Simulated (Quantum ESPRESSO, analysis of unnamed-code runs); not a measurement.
# Calculated records

Vibrations at O_Si (A centre) in Si (Fd-3m) from displaced atoms (Quantum ESPRESSO). The cell holds 64 atoms: 63 Si and 1 O. Cell: a = 10.939 Å, b = 10.939 Å, c = 10.939 Å, α = 90.0°, β = 90.0°, γ = 90.0°. It derives from Si. Nearest the centre at fractional (0.500, 0.500, 0.500): O57 at 0.99 Å, Si61 at 2.18 Å, Si38 at 2.18 Å, Si23 at 2.55 Å, Si16 at 2.55 Å, Si58 at 3.66 Å, Si34 at 3.66 Å, Si42 at 3.85 Å. The calculation used Quantum ESPRESSO plane-wave DFT, PBE, JTH 2.0 PBE potentials; relaxation of all atoms of a defect supercell at fixed charge in a uniform background (and 2 further levels or steps) in Quantum ESPRESSO 7.5 and analysis of the unnamed code runs 0.2.0, with cutoff 489.805 eV, 137 bands, potential files O: O.GGA_PBE-JTH.UPF, Si: Si.GGA_PBE-JTH.UPF, valence O: 6.0, Si: 4.0 e, potential kinds O: paw, Si: paw in one of its runs. The atoms displaced is 8. The highest modes are 791, 505, 471, 450 cm⁻¹ and the highest mode lies on are O57, share 0.78. It took 49 runs, 61 min in all on 4 MPI ranks of Arm Neoverse V1, shared host (the runs of this entry). The highest mode lies at 791 cm⁻¹, with a share of 0.78 on O57. In the relaxed cell the nearest neighbours of O57 are Si61 at 1.70 Å, Si38 at 1.70 Å and Si16 at 3.24 Å. The program's warnings: negative rho. Limits: harmonic modes at zero temperature, one cell at the zone centre, and PBE's own bond lengths, which move frequencies by a few per cent; hydrogen in a bridge or a short hydrogen bond is strongly anharmonic, and modes on the outer displaced atoms depend on the cut.

[Hosts, paths, dates, database ids (printed as entryN), source tags and the programs' standing remarks are cut or masked in the printed files.]
